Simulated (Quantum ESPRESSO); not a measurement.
# Al2Cu: valence-band photoemission, part 3 of 14

What would valence photoemission of Al2Cu look like, and what sets its shape?

Quantum ESPRESSO 7.5; DFT, PBEsol, plane waves, ultrasoft GBRV pseudopotentials, scalar-relativistic (the session's first sound run).

So far. Step 2 (The base run: self-consistent run): The run ends at a pressure of -3.58 GPa, with forces up to 0.088 eV/Å.

## Step 4: Projected DOS and spectra

projwfc.x splits the states by atom and shell, which the spectra need, since each shell has its own cross section.

Input file projwfc.in:

```
&projwfc
  prefix = 'pes'
  outdir = './tmp'
  filpdos = 'pes'
  ngauss = 0
  degauss = 0.00735
  DeltaE = 0.05
  Emin = -26.01
  Emax = 21.99
/
```

Started as:

```sh
$ OMP_NUM_THREADS=1 mpirun -n 4 projwfc.x -nk 4 -in projwfc.in > projwfc.out
```

The log of the run:

```text
[banner, memory and clock lines left out]
Program PROJWFC v.7.5 starts

          URL

     ./tmp/pes.save/

     IMPORTANT: XC functional enforced from input :
     Exchange-correlation= PBESOL
                           (   1   4  10   8   0   0   0)
     Any further DFT definition will be discarded
     Please, verify this is what you really want

     G-vector sticks info

     Gaussian broadening (read from input): ngauss,degauss=   0    0.007350

     Calling projwave ....

  Problem Sizes
  natomwfc =           42
  nbnd     =           41
  nkstot   =          244
  npwx     =         2610
  nkb      =           72

     Atomic states used for projection
     (read from pseudopotential files):

     state #   1: atom   1 (Cu ), wfc  1 (l=0 m= 1)
     state #   2: atom   1 (Cu ), wfc  2 (l=1 m= 1)
     state #   3: atom   1 (Cu ), wfc  2 (l=1 m= 2)
     state #   4: atom   1 (Cu ), wfc  2 (l=1 m= 3)
     state #   5: atom   1 (Cu ), wfc  3 (l=2 m= 1)
     state #   6: atom   1 (Cu ), wfc  3 (l=2 m= 2)
     state #   7: atom   1 (Cu ), wfc  3 (l=2 m= 3)
     state #   8: atom   1 (Cu ), wfc  3 (l=2 m= 4)
     state #   9: atom   1 (Cu ), wfc  3 (l=2 m= 5)
     state #  10: atom   1 (Cu ), wfc  4 (l=0 m= 1)
     state #  11: atom   1 (Cu ), wfc  5 (l=1 m= 1)
     state #  12: atom   1 (Cu ), wfc  5 (l=1 m= 2)
     state #  13: atom   1 (Cu ), wfc  5 (l=1 m= 3)
     state #  14: atom   2 (Cu ), wfc  1 (l=0 m= 1)
     state #  15: atom   2 (Cu ), wfc  2 (l=1 m= 1)
     state #  16: atom   2 (Cu ), wfc  2 (l=1 m= 2)
     state #  17: atom   2 (Cu ), wfc  2 (l=1 m= 3)
     state #  18: atom   2 (Cu ), wfc  3 (l=2 m= 1)
     state #  19: atom   2 (Cu ), wfc  3 (l=2 m= 2)
     state #  20: atom   2 (Cu ), wfc  3 (l=2 m= 3)
     state #  21: atom   2 (Cu ), wfc  3 (l=2 m= 4)
     state #  22: atom   2 (Cu ), wfc  3 (l=2 m= 5)
     state #  23: atom   2 (Cu ), wfc  4 (l=0 m= 1)
     state #  24: atom   2 (Cu ), wfc  5 (l=1 m= 1)
     state #  25: atom   2 (Cu ), wfc  5 (l=1 m= 2)
     state #  26: atom   2 (Cu ), wfc  5 (l=1 m= 3)
     state #  27: atom   3 (Al ), wfc  1 (l=0 m= 1)
     state #  28: atom   3 (Al ), wfc  2 (l=1 m= 1)
     state #  29: atom   3 (Al ), wfc  2 (l=1 m= 2)
     state #  30: atom   3 (Al ), wfc  2 (l=1 m= 3)
     state #  31: atom   4 (Al ), wfc  1 (l=0 m= 1)
     state #  32: atom   4 (Al ), wfc  2 (l=1 m= 1)
     state #  33: atom   4 (Al ), wfc  2 (l=1 m= 2)
     state #  34: atom   4 (Al ), wfc  2 (l=1 m= 3)
     state #  35: atom   5 (Al ), wfc  1 (l=0 m= 1)
     state #  36: atom   5 (Al ), wfc  2 (l=1 m= 1)
     state #  37: atom   5 (Al ), wfc  2 (l=1 m= 2)
     state #  38: atom   5 (Al ), wfc  2 (l=1 m= 3)
     state #  39: atom   6 (Al ), wfc  1 (l=0 m= 1)
     state #  40: atom   6 (Al ), wfc  2 (l=1 m= 1)
     state #  41: atom   6 (Al ), wfc  2 (l=1 m= 2)
     state #  42: atom   6 (Al ), wfc  2 (l=1 m= 3)

 k =   0.0000000000  0.0000000000  0.0000000000
==== e(   1) =  -103.33785 eV ====
     psi = 0.493*[#   1]+0.493*[#  14]+0.002*[#  27]+0.002*[#  31]+0.002*[#  35]
          +0.002*[#  39]
    |psi|^2 = 1.000
==== e(   2) =  -103.32869 eV ====
     psi = 0.499*[#   1]+0.499*[#  14]
    |psi|^2 = 1.000
==== e(   3) =   -60.88243 eV ====
     psi = 0.249*[#   3]+0.249*[#   4]+0.249*[#  16]+0.249*[#  17]
    |psi|^2 = 1.000
==== e(   4) =   -60.88243 eV ====
     psi = 0.249*[#   3]+0.249*[#   4]+0.249*[#  16]+0.249*[#  17]
    |psi|^2 = 1.000
==== e(   5) =   -60.87575 eV ====
     psi = 0.498*[#   2]+0.498*[#  15]+0.001*[#  11]+0.001*[#  24]
    |psi|^2 = 1.000
==== e(   6) =   -60.87356 eV ====
     psi = 0.250*[#   3]+0.250*[#   4]+0.250*[#  16]+0.250*[#  17]
    |psi|^2 = 1.000
==== e(   7) =   -60.87356 eV ====
     psi = 0.250*[#   3]+0.250*[#   4]+0.250*[#  16]+0.250*[#  17]
    |psi|^2 = 1.000
==== e(   8) =   -60.77921 eV ====
     psi = 0.498*[#   2]+0.498*[#  15]+0.002*[#  11]+0.002*[#  24]
    |psi|^2 = 1.000
==== e(   9) =    -0.76377 eV ====
     psi = 0.187*[#  27]+0.187*[#  31]+0.187*[#  35]+0.187*[#  39]+0.121*[#  10]
          +0.121*[#  23]+0.004*[#   1]+0.004*[#  14]
    |psi|^2 = 0.996
==== e(  10) =     4.72029 eV ====
     psi = 0.303*[#   9]+0.303*[#  22]+0.049*[#  27]+0.049*[#  31]+0.049*[#  35]
          +0.049*[#  39]+0.024*[#  29]+0.024*[#  30]+0.024*[#  33]+0.024*[#  34]
          +0.024*[#  37]+0.024*[#  38]+0.024*[#  41]+0.024*[#  42]
    |psi|^2 = 0.994
==== e(  11) =     4.92749 eV ====
     psi = 0.203*[#   6]+0.203*[#   7]+0.203*[#  19]+0.203*[#  20]+0.026*[#  27]
          +0.026*[#  31]+0.026*[#  35]+0.026*[#  39]+0.008*[#  29]+0.008*[#  30]
          +0.008*[#  33]+0.008*[#  34]+0.008*[#  37]+0.008*[#  38]+0.008*[#  41]
          +0.008*[#  42]
    |psi|^2 = 0.985
==== e(  12) =     4.92749 eV ====
     psi = 0.203*[#   6]+0.203*[#   7]+0.203*[#  19]+0.203*[#  20]+0.026*[#  27]
          +0.026*[#  31]+0.026*[#  35]+0.026*[#  39]+0.008*[#  29]+0.008*[#  30]
          +0.008*[#  33]+0.008*[#  34]+0.008*[#  37]+0.008*[#  38]+0.008*[#  41]
          +0.008*[#  42]
    |psi|^2 = 0.985
==== e(  13) =     4.93760 eV ====
     psi = 0.416*[#   5]+0.416*[#  18]+0.044*[#  10]+0.044*[#  23]+0.008*[#  27]
          +0.008*[#  31]+0.008*[#  35]+0.008*[#  39]+0.004*[#  29]+0.004*[#  30]
          +0.004*[#  33]+0.004*[#  34]+0.004*[#  37]+0.004*[#  38]+0.004*[#  41]
          +0.004*[#  42]
    |psi|^2 = 0.984
==== e(  14) =     5.85463 eV ====
     psi = 0.462*[#   8]+0.462*[#  21]+0.009*[#  29]+0.009*[#  30]+0.009*[#  33]
          +0.009*[#  34]+0.009*[#  37]+0.009*[#  38]+0.009*[#  41]+0.009*[#  42]

    |psi|^2 = 0.992
==== e(  15) =     5.98589 eV ====
     psi = 0.436*[#   8]+0.436*[#  21]+0.030*[#  28]+0.030*[#  32]+0.030*[#  36]
          +0.030*[#  40]
    |psi|^2 = 0.992
==== e(  16) =     6.30132 eV ====
     psi = 0.492*[#   9]+0.492*[#  22]
    |psi|^2 = 0.984
[...]
psi = 0.418*[#   5]+0.418*[#  18]+0.073*[#  10]+0.073*[#  23]
[...]
psi = 0.248*[#   6]+0.248*[#   7]+0.248*[#  19]+0.248*[#  20]
[...]
psi = 0.248*[#   6]+0.248*[#   7]+0.248*[#  19]+0.248*[#  20]
[...]
psi = 0.101*[#  12]+0.101*[#  13]+0.101*[#  25]+0.101*[#  26]+0.058*[#  29]
          +0.058*[#  30]+0.058*[#  33]+0.058*[#  34]+0.058*[#  37]+0.058*[#  38]
          +0.058*[#  41]+0.058*[#  42]+0.031*[#  27]+0.031*[#  31]+0.031*[#  35]
          +0.031*[#  39]
[...]
psi = 0.101*[#  12]+0.101*[#  13]+0.101*[#  25]+0.101*[#  26]+0.058*[#  29]
          +0.058*[#  30]+0.058*[#  33]+0.058*[#  34]+0.058*[#  37]+0.058*[#  38]
          +0.058*[#  41]+0.058*[#  42]+0.031*[#  27]+0.031*[#  31]+0.031*[#  35]
          +0.031*[#  39]
[...]
+0.003*[#  25]+0.003*[#  26]+0.001*[#  10]+0.001*[#  23]
[...]
+0.001*[#  19]+0.001*[#  20]+0.001*[#  10]+0.001*[#  23]
[...]
+0.006*[#  25]+0.006*[#  26]
[...]
+0.009*[#  13]+0.009*[#  25]+0.009*[#  26]
[...]
+0.043*[#  26]+0.018*[#   8]+0.018*[#  21]
[...]
+0.015*[#  31]+0.015*[#  35]+0.015*[#  39]
[...]
+0.002*[#   1]+0.002*[#  14]
[...]
+0.039*[#  24]
[...]
+0.005*[#  39]+0.002*[#  10]+0.002*[#  23]
[...]
+0.008*[#  25]+0.008*[#  26]+0.002*[#  11]+0.002*[#  24]
[...]
+0.002*[#  12]+0.002*[#  13]+0.002*[#  25]+0.002*[#  26]
[...]
k =   0.1161935833  0.1161935833  0.0000000000
[...]
+0.001*[#  27]+0.001*[#  31]+0.001*[#  35]+0.001*[#  39]
[...]
psi = 0.499*[#   1]+0.499*[#  14]
[...]
+0.018*[#  10]+0.018*[#  23]
[...]
+0.009*[#  38]+0.009*[#  41]+0.009*[#  42]
[...]
+0.009*[#  42]+0.002*[#  11]+0.002*[#  24]
[...]
+0.002*[#  13]+0.002*[#  25]+0.002*[#  26]
[...]
+0.015*[#  10]+0.015*[#  23]
[...]
+0.001*[#  12]+0.001*[#  13]+0.001*[#  25]+0.001*[#  26]
[...]
+0.025*[#  39]+0.020*[#   8]+0.020*[#  21]
[...]
+0.019*[#  35]+0.019*[#  39]
[...]
+0.013*[#  10]+0.013*[#  23]+0.008*[#   9]+0.008*[#  22]
[...]
+0.002*[#  25]+0.002*[#  26]
[...]
+0.001*[#   5]+0.001*[#  18]
[...]
+0.005*[#  10]+0.005*[#  23]
[...]
+0.034*[#  26]+0.027*[#   8]+0.027*[#  21]
[...]
k =   0.1742903750  0.1742903750  0.0000000000
[...]
psi = 0.498*[#   1]+0.498*[#  14]
[...]
+0.024*[#   5]+0.024*[#  18]+0.001*[#   1]+0.001*[#  14]
[...]
+0.002*[#  12]+0.002*[#  13]+0.002*[#  25]+0.002*[#  26]
[...]
+0.003*[#  25]+0.003*[#  26]+0.002*[#   2]+0.002*[#  15]
[...]
+0.030*[#  10]+0.030*[#  23]+0.013*[#   9]+0.013*[#  22]
[...]
+0.003*[#  25]+0.003*[#  26]+0.001*[#   9]+0.001*[#  22]
[...]
k =   0.2323871666  0.2323871666  0.0000000000
[...]
psi = 0.497*[#   1]+0.497*[#  14]
[...]
k =   0.2904839583  0.2904839583  0.0000000000
[...]
k =   0.3485807499  0.3485807499  0.0000000000
[...]
k =  -0.4066775416 -0.4066775416  0.0000000000
[...]
k =   0.0580967917  0.0000000000  0.0722725518
[...]
psi = 0.499*[#   1]+0.499*[#  14]
[...]
psi = 0.490*[#   9]+0.490*[#  22]
[...]
psi = 
[... cut ...]
4*[#  36]+0.014*[#  40]
[...]
+0.001*[#  18]+0.001*[#   1]+0.001*[#  14]
[...]
k =   0.0000000000  0.5809679166  0.0000000000
[...]
+0.002*[#  40]+0.001*[#  10]+0.001*[#  23]
[...]
+0.038*[#  42]+0.019*[#   9]+0.019*[#  22]
[...]
+0.022*[#  10]+0.022*[#  23]
[...]
+0.006*[#  38]+0.006*[#  41]+0.006*[#  42]
[...]
+0.001*[#   2]+0.001*[#  15]
[...]
psi = 0.248*[#   6]+0.248*[#   7]+0.248*[#  19]+0.248*[#  20]
[...]
+0.005*[#  10]+0.005*[#  23]
[...]
+0.003*[#  25]+0.003*[#  26]
[...]
+0.020*[#   5]+0.020*[#  18]+0.003*[#   8]+0.003*[#  21]
[...]
+0.001*[#  25]+0.001*[#  26]
[...]
+0.002*[#   5]+0.002*[#  18]
[...]
+0.009*[#  25]+0.009*[#  26]
[...]
+0.007*[#  20]
[...]
+0.002*[#  19]+0.002*[#  20]+0.001*[#   9]+0.001*[#  22]
[...]
+0.003*[#   1]+0.003*[#  14]+0.002*[#   8]+0.002*[#  21]
[...]
+0.001*[#  18]
[...]
+0.015*[#  13]+0.015*[#  25]+0.015*[#  26]
[...]
+0.095*[#  13]+0.095*[#  25]+0.095*[#  26]
[...]
+0.001*[#  27]+0.001*[#  31]+0.001*[#  35]+0.001*[#  39]
[...]
k =   0.0580967917  0.6390647082  0.0000000000
[...]
+0.002*[#  40]+0.002*[#  10]+0.002*[#  23]
[...]
psi = 0.249*[#   3]+0.249*[#   4]+0.249*[#  16]+0.249*[#  17]
[...]
psi = 0.249*[#   3]+0.249*[#   4]+0.249*[#  16]+0.249*[#  17]
[...]
psi = 0.498*[#   2]+0.498*[#  15]+0.001*[#  11]+0.001*[#  24]
[...]
psi = 0.250*[#   3]+0.250*[#   4]+0.250*[#  16]+0.250*[#  17]
[...]
psi = 0.250*[#   3]+0.250*[#   4]+0.250*[#  16]+0.250*[#  17]
[...]
psi = 0.498*[#   2]+0.498*[#  15]+0.002*[#  11]+0.002*[#  24]
[...]
+0.004*[#   8]+0.004*[#  21]+0.003*[#   5]+0.003*[#  18]
[...]
+0.003*[#  22]
[...]
+0.001*[#  14]
[...]
+0.031*[#  10]+0.031*[#  23]+0.002*[#   9]+0.002*[#  22]
[...]
psi = 0.150*[#  28]+0.150*[#  32]+0.150*[#  36]+0.150*[#  40]+0.132*[#   5]
[...]
+0.001*[#  12]+0.001*[#  13]+0.001*[#  25]+0.001*[#  26]
[...]
psi = 0.166*[#   6]+0.166*[#   7]+0.166*[#  19]+0.166*[#  20]+0.047*[#  27]
[...]
+0.005*[#  38]+0.005*[#  41]+0.005*[#  42]
    |psi|^2 = 0.983
==== e(  15) =     5.22281 eV ====
     psi = 0.222*[#   6]+0.222*[#   7]+0.222*[#  19]+0.222*[#  20]+0.008*[#  29]
[...]
+0.006*[#  39]
    |psi|^2 = 0.983
==== e(  16) =     5.77904 eV ====
     psi = 0.334*[#   5]+0.334*[#  18]+0.039*[#   9]+0.039*[#  22]+0.017*[#  29]
[...]
+0.009*[#  23]+0.009*[#  12]+0.009*[#  13]+0.009*[#  25]+0.009*[#  26]
          +0.003*[#  27]+0.003*[#  31]+0.003*[#  35]+0.003*[#  39]+0.002*[#   1]
          +0.002*[#  14]
    |psi|^2 = 0.988
==== e(  17) =     5.87489 eV ====
     psi = 0.187*[#  11]+0.187*[#  24]+0.077*[#  27]+0.077*[#  31]+0.077*[#  35]
          +0.077*[#  39]+0.057*[#   6]+0.057*[#   7]+0.057*[#  19]+0.057*[#  20]
          +0.010*[#  29]+0.010*[#  30]+0.010*[#  33]+0.010*[#  34]+0.010*[#  37]
          +0.010*[#  38]+0.010*[#  41]+0.010*[#  42]+0.001*[#   2]+0.001*[#  15]

    |psi|^2 = 0.989
==== e(  18) =     5.98301 eV ====
     psi = 0.454*[#   9]+0.454*[#  22]+0.020*[#  28]+0.020*[#  32]+0.020*[#  36]
          +0.020*[#  40]
    |psi|^2 = 0.990
==== e(  19) =     6.01708 eV ====
     psi = 0.420*[#   9]+0.420*[#  22]+0.020*[#   5]+0.020*[#  18]+0.008*[#  12]
          +0.008*[#  13]+0.008*[#  25]+0.008*[#  26]+0.007*[#  29]+0.007*[#  30]
          +0.007*[#  33]+0.007*[#  34]+0.007*[#  37]+0.007*[#  38]+0.007*[#  41]
          +0.007*[#  42]+0.002*[#   8]+0.002*[#  21]+0.002*[#  10]+0.002*[#  23]
          +0.001*[#  27]+0.001*[#  31]+0.001*[#  35]+0.001*[#  39]
    |psi|^2 = 0.984
==== e(  20) =     6.25613 eV ====
     psi = 0.486*[#   8]+0.486*[#  21]+0.002*[#  28]+0.002*[#  32]+0.002*[#  36]
          +0.002*[#  40]
    |psi|^2 = 0.982
==== e(  21) =     6.84283 eV ====
     psi = 0.248*[#   6]+0.248*[#   7]+0.248*[#  19]+0.248*[#  20]
    |psi|^2 = 0.994
==== e(  22) =     6.84405 eV ====
     psi = 0.248*[#   6]+0.248
```

The job ended after 5.4 s (4 MPI ranks of Intel Xeon Platinum 8488C (Sapphire Rapids), shared host; 22 s of CPU time).

Numbers from this step:

| Item | Value |
| --- | --- |
| zero of energy | Fermi level |
| share of occupied states in no projected shell | 0.01 of the occupied states in the window |
| DOS at the Fermi level | 2.060 states/eV/cell |

The DOS has structure finer than the step of the table below, so its rows give means over 1 eV, whole bins alone (the curve runs from -12.4 to 9.17 eV). Peaks (eV: height): total -4.0: 18.4, -3.2: 10.0, 7.9: 3.72; Cu 3d -4.0: 16.1, -3.2: 8.56; Al 3p 5.5: 1.42, 6.4: 1.62, 7.1: 1.91, 7.9: 2.03; Al 3s -5.2: 0.756, 2.5: 0.668, 3.9: 0.624, 5.5: 0.546; Cu 4p -3.6: 0.531, -2.5: 0.517, -1.9: 0.511, -0.7: 0.519.

DOS against E, zero at the Fermi level; means over each step; values in states/eV/cell:

| E (eV) | total | Cu 3d | Al 3p | Al 3s | Cu 4p | Cu 4s |
| --- | --- | --- | --- | --- | --- | --- |
| -11 | 0.0551 | 0 | 0.00688 | 0.0346 | 0.00151 | 0.0119 |
| -10 | 0.528 | 5.6e-4 | 0.172 | 0.226 | 0.0422 | 0.0852 |
| -9 | 0.847 | 0.00476 | 0.369 | 0.260 | 0.101 | 0.111 |
| -8 | 1.10 | 0.0197 | 0.494 | 0.296 | 0.175 | 0.109 |
| -7 | 1.39 | 0.0769 | 0.608 | 0.343 | 0.238 | 0.116 |
| -6 | 2.05 | 0.391 | 0.735 | 0.458 | 0.332 | 0.126 |
| -5 | 5.61 | 3.65 | 0.864 | 0.537 | 0.314 | 0.184 |
| -4 | 11.3 | 9.47 | 0.914 | 0.198 | 0.405 | 0.149 |
| -3 | 5.54 | 3.99 | 0.744 | 0.229 | 0.455 | 0.0741 |
| -2 | 2.29 | 0.651 | 0.844 | 0.236 | 0.464 | 0.0677 |
| -1 | 2.20 | 0.345 | 0.977 | 0.315 | 0.455 | 0.0777 |
| 0 | 2.06 | 0.251 | 0.906 | 0.382 | 0.401 | 0.0768 |
| 1 | 1.71 | 0.162 | 0.796 | 0.318 | 0.301 | 0.0732 |
| 2 | 2.32 | 0.205 | 0.966 | 0.487 | 0.293 | 0.237 |
| 3 | 2.62 | 0.162 | 1.12 | 0.542 | 0.409 | 0.210 |
| 4 | 2.52 | 0.108 | 1.11 | 0.517 | 0.361 | 0.197 |
| 5 | 2.79 | 0.0932 | 1.30 | 0.480 | 0.388 | 0.197 |
| 6 | 2.86 | 0.0715 | 1.37 | 0.421 | 0.377 | 0.189 |
| 7 | 3.00 | 0.0638 | 1.58 | 0.306 | 0.343 | 0.197 |
| 8 | 3.05 | 0.0458 | 1.63 | 0.210 | 0.351 | 0.233 |

This run's widths, added to any smearing of the DOS itself: Gaussian 0.6 eV, Lorentzian 0.2 eV plus 0.08 an eV of depth. Table of intensity by binding energy, zero at the Fermi level; values in % of the maximum within 13 eV:

| binding energy (eV) | 21.2 eV | 40.8 eV | 1486.7 eV | 5950 eV | 9251.7 eV |
| --- | --- | --- | --- | --- | --- |
| -1.0 | 1.02 | 1.01 | 1.06 | 1.63 | 2.09 |
| -0.5 | 1.65 | 1.61 | 1.77 | 3.31 | 4.58 |
| 0.0 | 4.51 | 4.32 | 5.06 | 12.3 | 18.3 |
| 0.5 | 7.83 | 7.52 | 8.77 | 21.4 | 31.8 |
| 1.0 | 8.65 | 8.35 | 9.37 | 20.2 | 29.1 |
| 1.5 | 10.8 | 10.5 | 11.4 | 20.3 | 27.7 |
| 2.0 | 15.2 | 14.9 | 15.7 | 24.2 | 31.1 |
| 2.5 | 25.3 | 25.1 | 25.8 | 33.0 | 38.9 |
| 3.0 | 52.5 | 52.3 | 52.7 | 56.6 | 59.4 |
| 3.5 | 82.6 | 82.5 | 82.6 | 83.1 | 83.0 |
| 4.0 | 99.4 | 99.5 | 99.5 | 99.7 | 99.8 |
| 4.5 | 74.5 | 74.4 | 75.1 | 81.6 | 87.3 |
| 5.0 | 46.4 | 46.2 | 47.7 | 60.5 | 71.6 |
| 5.5 | 24.8 | 24.6 | 26.3 | 41.5 | 54.5 |
| 6.0 | 12.8 | 12.5 | 14.2 | 28.7 | 41.2 |
| 6.5 | 7.67 | 7.41 | 8.90 | 22.4 | 34.1 |
| 7.0 | 5.23 | 5.00 | 6.36 | 19.0 | 29.9 |
| 7.5 | 3.86 | 3.67 | 4.94 | 16.7 | 27.1 |
| 8.0 | 3.00 | 2.83 | 4.02 | 15.0 | 24.8 |
| 8.5 | 2.41 | 2.27 | 3.38 | 13.7 | 22.8 |
| 9.0 | 1.98 | 1.85 | 2.89 | 12.4 | 20.9 |
| 9.5 | 1.62 | 1.51 | 2.46 | 11.0 | 18.6 |
| 10.0 | 1.29 | 1.20 | 2.01 | 9.04 | 15.3 |
| 10.5 | 0.965 | 0.901 | 1.48 | 6.39 | 10.8 |
| 11.0 | 0.687 | 0.650 | 0.973 | 3.72 | 6.18 |
| 11.5 | - | 0.494 | 0.665 | 2.14 | 3.46 |
| 12.0 | - | 0.402 | 0.507 | 1.42 | 2.23 |

Maxima picked by a test of local sharpness, so broad peaks and shoulders can be missing; peaks within 0.45 eV of a curve's cut are left out. Valence peaks, by row:

| photon energy (eV) | binding energy (eV) | height (% of the maximum within 13 eV) | main shell | its share (%) |
| --- | --- | --- | --- | --- |
| 21.2 | 3.951 | 100 | Cu 3d | 98.1 |
| 40.8 | 3.951 | 100 | Cu 3d | 98.36 |
| 1487 | 3.951 | 100 | Cu 3d | 97.26 |
| 5950 | 4.001 | 100 | Cu 3d | 84.75 |
| 5950 | 0.6005 | 21.72 | Al 3s | 48.65 |
| 9252 | 4.001 | 100 | Cu 3d | 73.61 |
| 9252 | 0.6005 | 32.14 | Al 3s | 53.68 |

Shapes are the site's partial DOS without matrix elements, which overweights lines from ligand s bands. Table of intensity by emission energy less the core level's binding energy, zero at the Fermi level; read off at these points; values in % of the unpolarised maximum:

| emission energy less the core level's binding energy (eV) | Cu L-alpha | Al K-beta | Al K-beta, E along x | Al K-beta, E along y | Al K-beta, E along z | Al L2,3 |
| --- | --- | --- | --- | --- | --- | --- |
| -12.00 | 0.615 | 3.64 | 3.63 | 3.63 | 3.66 | 3.35 |
| -11.50 | 0.704 | 4.99 | 4.98 | 4.98 | 5.01 | 5.47 |
| -11.00 | 0.814 | 7.53 | 7.52 | 7.52 | 7.56 | 11.2 |
| -10.50 | 0.954 | 12.4 | 12.4 | 12.4 | 12.4 | 23.4 |
| -10.00 | 1.14 | 19.5 | 19.5 | 19.5 | 19.6 | 33.9 |
| -9.50 | 1.38 | 27.5 | 27.5 | 27.5 | 27.5 | 39.6 |
| -9.00 | 1.72 | 35.2 | 35.1 | 35.1 | 35.3 | 43.4 |
| -8.50 | 2.20 | 42.1 | 41.8 | 41.8 | 42.7 | 46.9 |
| -8.00 | 2.91 | 48.6 | 48.1 | 48.1 | 49.7 | 51.3 |
| -7.50 | 4.02 | 54.9 | 54.2 | 54.2 | 56.4 | 55.8 |
| -7.00 | 5.82 | 60.9 | 60.0 | 60.0 | 62.8 | 60.9 |
| -6.50 | 8.99 | 66.6 | 65.6 | 65.6 | 68.7 | 67.9 |
| -6.00 | 15.2 | 72.9 | 72.3 | 72.3 | 74.1 | 77.9 |
| -5.50 | 27.9 | 79.5 | 80.9 | 80.9 | 76.9 | 93.8 |
| -5.00 | 49.7 | 85.3 | 89.1 | 89.1 | 77.7 | 92.3 |
| -4.50 | 76.4 | 92.0 | 94.8 | 94.8 | 86.4 | 59.4 |
| -4.00 | 99.4 | 91.5 | 90.7 | 90.7 | 92.8 | 40.4 |
| -3.93 | 99.8 | 89.8 | 88.7 | 88.7 | 91.8 | 38.3 |
| -3.50 | 83.8 | 78.1 | 77.6 | 77.6 | 78.9 | 36.4 |
| -3.00 | 56.1 | 79.8 | 80.0 | 80.0 | 79.3 | 42.8 |
| -2.50 | 29.6 | 84.2 | 81.7 | 81.7 | 89.2 | 44.9 |
| -2.00 | 18.0 | 88.6 | 83.0 | 83.0 | 99.6 | 45.5 |
| -1.50 | 12.2 | 89.7 | 89.3 | 89.3 | 90.4 | 42.9 |
| -1.00 | 8.93 | 96.1 | 101 | 101 | 86.3 | 52.0 |
| -0.83 | 8.33 | 98.8 | 102 | 102 | 91.8 | 66.9 |
| -0.73 | 8.03 | 99.8 | 102 | 102 | 95.3 | 75.4 |
| -0.50 | 7.24 | 97.1 | 96.5 | 96.5 | 97.2 | 79.8 |
| 0.00 | 4.63 | 54.7 | 52.1 | 52.1 | 55.7 | 40.5 |
| 0.50 | 2.61 | 15.4 | 14.9 | 14.9 | 15.5 | 1.71 |
| 1.00 | 1.86 | 7.68 | 7.55 | 7.55 | 7.69 | 1.16 |

[end of part 3 of 14]

[Logs are printed without paths, hosts, clocks, repeated set-up lines and the standing remarks that a program may print on its own settings, such as how far it seeks lower states.]

[Hosts, paths, dates, database ids (printed as entryN), source tags and the programs' standing remarks are cut or masked in the printed files.]

[Maps of the electrostatic potential energy from the unnamed code leave out the sawtooth potential of an applied field or a dipole correction, so their vacuum need not be flat; work functions include it.]

[Peak lists hold at most the 14 tallest peaks of each spectrum; further lines can be left out.]
